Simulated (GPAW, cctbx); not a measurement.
## BaLiReBiO6: deformation density and structure factors from DFT

Aim: compute the bonding part of the density of BaLiReBiO6, find which reflections carry it, and see how it biases an ordinary refinement.

The start was made by putting kin elements into a known structure type; the compound need not exist, or be stable, in this form. All numbers below are calculated.

### 1. Find the equilibrium geometry

The density hangs on the geometry, so cell and atoms are relaxed first, with the symmetry held. The cutoff is set higher than for the density because stress converges slowly with plane waves.

Settings: GPAW 26.7.0, PBE, 900 eV, 3×3×3 k-points, Fermi–Dirac width 0.05 eV, BFGS to 0.03 eV/Å.

```text
cell
1.0
     0.000000000    4.126500000    4.126500000
     4.126500000    0.000000000    4.126500000
     4.126500000    4.126500000    0.000000000
Bi Re Ba O Li
1 1 1 6 1
Direct
0.000000000 0.000000000 0.000000000
0.500000000 0.500000000 0.500000000
0.750000000 0.750000000 0.750000000
0.264600000 0.264600000 0.735400000
0.735400000 0.735400000 0.264600000
0.264600000 0.735400000 0.264600000
0.735400000 0.264600000 0.735400000
0.264600000 0.735400000 0.735400000
0.735400000 0.264600000 0.264600000
0.250000000 0.250000000 0.250000000
```

```console
$ OMP_NUM_THREADS=1 mpirun -n 4 gpaw python run.py > gpaw.log
```

```text
BFGS:    0      -67.479180        2.207084
BFGS:    1      -67.824020        1.038291
BFGS:    2      -67.979312        0.981483
BFGS:    3      -68.029819        0.905222
BFGS:    4      -68.284636        0.283399
BFGS:    5      -68.314078        0.022496
cell  5.9996 5.9996 5.9996  60.00 60.00 60.00
volume 152.707 A^3, largest force 0.014 eV/A, largest stress 0.24 GPa
```

After 5 steps the volume has changed by +8.7 % and the energy by -0.835 eV; the largest stress left is 0.24 GPa. It took 92 s on 4 cores of Arm Neoverse V2 (shared host), peak memory 1.6 GiB.

Relaxed structure: F-43m (no. 216), a = 8.4848 Å, b = 8.4848 Å, c = 8.4848 Å, α = 90.00°, β = 90.00°, γ = 90.00°.

| atom | mult. | x | y | z |
| --- | --- | --- | --- | --- |
| Bi1 | 4 | 0 | 0 | 0 |
| Re1 | 4 | 1/2 | 0 | 0 |
| Ba1 | 4 | 1/4 | 3/4 | 3/4 |
| O1 | 24 | 1/2 | 0.2263 | 0 |
| Li1 | 4 | 1/4 | 1/4 | 3/4 |

### 2. Density and charge transfer

X-rays see the whole electron density, so the PAW density is rebuilt with its core regions. Subtracting spherical free atoms from the same code cancels the cores and leaves the deformation density Δρ, the part due to bonding.

Settings: PBE, 550 eV, 4×4×4 k-points, Fermi–Dirac width 0.05 eV; primitive cell of 10 atoms.

```console
$ OMP_NUM_THREADS=1 mpirun -n 4 gpaw python run.py > gpaw.log
```

```text
|iter:   1|       0s |  -76.685035 | -0.02 |       |
|iter:   2|       1s |  -73.571864 | -1.14 | -0.84 |
|iter:   3|       2s |  -67.082468 | -0.40 | -0.92 |
...
|iter:  10|       9s |  -67.098020c| -6.32 | -4.34c|
|iter:  11|      11s |  -67.098021c| -6.91 | -4.95c|
|iter:  12|      12s |  -67.098021c| -7.51c| -5.25c|
```

```text
grid (70, 70, 70)  electrons 265.000  moved by bonding 2.673 e
deformation density beyond 0.5 A of the nuclei: max 0.274, min -0.199 e/A^3
atom        x       y       z   Voronoi charge  moment
Bi1    0.0000  0.0000  0.0000      0.566       0.00
Re2    0.5000  0.5000  0.5000      0.635       0.00
Ba3    0.2500  0.2500  0.2500      0.118       0.00
O 4    0.7263  0.2737  0.7263     -0.286       0.00
O 5    0.2737  0.7263  0.2737     -0.286       0.00
O 6    0.2737  0.2737  0.7263     -0.286       0.00
O 7    0.7263  0.7263  0.2737     -0.286       0.00
O 8    0.2737  0.7263  0.7263     -0.286       0.00
O 9    0.7263  0.2737  0.2737     -0.286       0.00
Li10   0.7500  0.7500  0.7500      0.397       0.00
mean inner potential of superposed free atoms 18.304 V
total magnetic moment 0.000 muB
```

Deformation density in a plane through the shortest contact of the Re atom at the origin, in 0.01 e/Å³ (clipped at ±99); x from -1.6 to 3.5 Å, y from 2.4 down to -2.4 Å:

```text
 -2  -1   3   9  14  12  12   6   0  -1  -2  -2  -2  -1   2   8
 -2   0   5  13   .   .  12   7   1  -1  -2  -2  -2  -1   2   8
 -2  -1   4  11   .   .  14   6   0  -2  -2  -2  -2  -2  -1   3
 -1  -2  -1   7  18  21  11   1  -2  -1   0   0   0  -2  -4  -4
  6   3  -5 -10 -11 -11 -11  -7   0   5   6   7   4  -1  -6  -8
 12  14  -4 -16  -2   . -12 -11  10  17   .  13  11   3  -5  -2
  .  25   0 -18   .   .   . -12  17   .   .   .  13   5  -4   2
 14  14  -4 -16  -2   . -13 -11  10  17   .  13  10   3  -5  -2
  6   2  -5 -10 -11 -11 -10  -7  -1   5   6   7   4  -1  -6  -7
 -1  -2  -1   7  18  21  11   2  -2  -1   0   0  -1  -2  -4  -4
 -2  -1   4  11   .   .  13   6   0  -2  -2  -2  -2  -2  -1   3
 -2   0   5  12   .   .  12   7   1  -1  -2  -2  -2  -1   2   8
 -2  -1   3   9  13  12  11   6   0  -1  -2  -2  -2  -1   2   8
```

Atoms in or within 0.15 Å of the plane: Re (0.0, 0.0), O (1.9, 0.0), O (0.0, -1.9), O (0.0, 1.9) Å. Dots mark points within about 0.45 Å of a nucleus; large values next to them are atomic features.

O gains most (-0.29 e) and Re loses most (+0.64 e); O is the most electronegative element, but the order of the others doesn't follow electronegativity. Such charges fall far short of formal ones, since overlapping free atoms already put density on their neighbours. Along the shortest contact from the Re atom at the map's origin, Re–O at 1.92 Å, Δρ is +0.04 e/Å³ at the midpoint and highest, +0.27, 1.34 Å from Re (points within 0.5 Å of a nucleus left out): little sits at the middle, as in a polar contact, whose build-up shifts to the more electronegative atom. At the midpoints of other shortest contacts it is -0.03 (Bi–O, 2.32 Å), -0.03 (O–O, 2.71 Å), -0.01 (O–Li, 3.01 Å) and 0.00 (Ba–O, 3.01 Å) e/Å³. Point values carry grid noise of about 0.01 e/Å³. The run needed 12 iterations, 21 s.

### 3. From the density to structure factors

The Fourier components of Δρ, added to those of the free atoms, give the static X-ray structure factors; the Mott–Bethe relation turns them into the Fourier components V of the potential that fast electrons feel.

```text
static structure factors of the conventional cell: F in electrons, V (Mott-Bethe) in volts
   h  k  l      d  |F| table  |F| free   |F| DFT   change   |V| free  |V| DFT  change %
   1  1  1  4.8987   195.173   195.505   196.314    0.809     2.987    2.832     -5.2
   0  2  0  4.2424   436.548   435.766   436.523    0.757     3.655    3.552     -2.8
   0  2  2  2.9998   704.443   704.495   700.840   -3.655     7.101    7.348      3.5
   1  3  1  2.5583   175.794   175.857   176.180    0.323     1.965    1.952     -0.7
   2  2  2  2.4494   220.034   220.507   213.824   -6.684     0.361    0.060    -83.3
   0  4  0  2.1212   802.101   801.098   805.617    4.519     8.368    8.215     -1.8
   1  3  3  1.9465   166.225   166.455   166.922    0.466     1.696    1.679     -1.0
   0  4  2  1.8973   359.003   358.252   359.612    1.361     2.526    2.489     -1.5
   2  4  2  1.7320   607.520   607.240   606.606   -0.634     4.307    4.321      0.3
   3  3  3  1.6329   161.153   161.406   161.904    0.498     1.624    1.609     -0.9
   1  5  1  1.6329   147.220   147.333   147.248   -0.085     1.382    1.383      0.0
   0  4  4  1.4999   687.760   687.269   687.760    0.491     5.919    5.911     -0.1
   1  5  3  1.4342   139.509   139.606   139.447   -0.159     1.130    1.133      0.2
   2  4  4  1.4141   315.800   315.451   315.402   -0.049     1.880    1.880      0.0
```

The largest X-ray change is -6.68 e on 222, 3.0 % of |F|. For electrons V goes as (Z − F)/g², so a change of F counts against Z − F, which is small at low angle and wherever the atoms' terms cancel: |V| of 222 moves by -83.3 % (0.36 to 0.06 V) against -3.0 % in |F|. These compare absolute values; so weak a component may also change sign. The tabulated Hartree–Fock atoms differ from the free DFT atoms by up to 1.00 e, so the choice of reference atom matters too.

### 4. The functional ladder

The same geometry is run with other functionals, to see whether the bonding signal is larger than the spread between approximations. Free atoms are LDA for LDA and PBE otherwise; meta-GGAs and hybrids keep PBE cores. Any other changed setting is in the row's label.

```csv
run,ΔF 222 (e),ΔF 040 (e),ΔF 022 (e),q(O) (e),moved (e),time
PBE,-6.684,+4.519,-3.655,-0.286,2.673,21 s
LDA,-6.321,+4.157,-3.586,-0.279,2.537,20 s
r2SCAN,-7.025,+4.961,-3.995,-0.308,2.909,45 s
```

At the base's settings ΔF(222) spans -7.025 to -6.321 e, a spread of 11 % of the PBE value; over the three listed reflections the spread is at most 18 %, so sign and size hold across the functionals. Times are from shared hosts.

### 5. What a spherical-atom refinement makes of it

Routine crystallography fits spherical atoms. To see the bias, intensities are simulated from tabulated atoms plus the DFT change ΔF, so that bonding alone can misfit (9840 reflections of the full sphere, merged to the counts below, to 0.4 Å, 0.5 % proportional noise plus counting noise, assumed isotropic U as listed, Δρ smeared by the mean U) and refined with cctbx over different ranges.

```csv
range,data,R1,GooF,U Bi1 (true 0.0063),U Re1 (true 0.0066),U Ba1 (true 0.0074),U O1 (true 0.0137),largest shift (Å),"Δρ max, min (e/Å³)"
all data,542,0.0031,1.04,0.0063,0.0066,0.0074,0.0138,0.0001,"0.30, -0.22"
"low resolution, d > 0.84",78,0.0027,1.53,0.0064,0.0064,0.0074,0.0136,0.0003,"0.13, -0.10"
"high order, d < 0.75",442,0.0034,0.94,0.0063,0.0066,0.0074,0.0138,0.0008,"0.24, -0.16"
"occupancies free, d > 0.7",123,0.0021,1.13,0.0062,0.0067,0.0073,0.0153,0.0006,"0.12, -0.11"
```

With all data GooF is 1.04, diluted by the many high-angle data; the misfit shows at low resolution; the top residual peak lies 1.42 Å from Li and 2.24 Å from O. No U is off by more than 3 s.u. at low resolution. With Bi1 held at 1 and the scale free, the other occupancies refine to Re1 1.006(0.006), Ba1 1.002(0.003), O1 1.037(0.006) and Li1 0.969(0.032), on sites that are all full: they absorb part of the misfit, and only ratios to the fixed site mean anything.

### 6. Answer

Bonding moves 2.67 e in the primitive cell of BaLiReBiO6 and changes the structure factors of the conventional cell in the table above by at most 6.68 e (222, 3.0 %). The shortest bond, Re–O, has Δρ = +0.04 e/Å³ at its midpoint, low for a shared bond; with the charge transfer this is a polar contact. At the base's settings ΔF(222) spans -7.025 to -6.321 e, a spread of 11 % of the PBE value; over the three listed reflections the spread is at most 18 %, so sign and size hold across the functionals. With all data GooF is 1.04, diluted by the many high-angle data. Limits: static density, frozen cores, no spin–orbit coupling.

[Outputs are excerpts: Python notices, other lines and further rows are left out; steps that failed or that the build refused (PBEsol, TPSS) are not shown.]

[Logs are printed without paths, hosts, clocks, repeated set-up lines and the standing remarks that a program may print on its own settings, such as how far it seeks lower states.]
